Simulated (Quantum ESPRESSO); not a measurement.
# Dipole at the next field: honeycomb AlN, 1 layer

How the rows were computed: Quantum ESPRESSO 7.5, RPBE, GBRV ultrasoft, PBE files; sawtooth field along the normal with dipole correction, ions clamped, threshold 1e-9 Ry; cell area 8.468 Å².

| field (V/Å) | dipole (e Å a cell) |
| --- | --- |
| 0 | 0.00000 |
| 0.1 | 0.01276 |
| 0.2 | 0.02552 |

**Question.** What is the dipole at 0.3 V/Å, and what electrostatic thickness 4πα/A follows from the rows?

**Fit.** The slope is (0.02552 − (0.00000))/0.2 = 0.1276 e Å²/V, so 4πα/A = 180.95 × 0.1276/8.468 = 2.73 Å. Linear response gives p = 0.00000 + 0.1276 × (0.3) = 0.03828 e Å; a parabola through the three rows gives 0.03828.

**The withheld run.** p = 0.03829 e Å. The line misses by 0.0 % of the induced dipole and the parabola by 0.0 %. The response is linear over this range.

**Limits.** Electrons alone respond; local and semilocal functionals tend to overscreen.

Wall times in the study that this comes from, which may hold more runs than are used here (Quantum ESPRESSO's pw.x, SCF, RPBE, AlN, 2 atoms, k-mesh 12×12×1, cutoff 40 Ry): 4 runs, 15 to 20 s each, on 2 MPI ranks of Arm Neoverse V2, shared host.
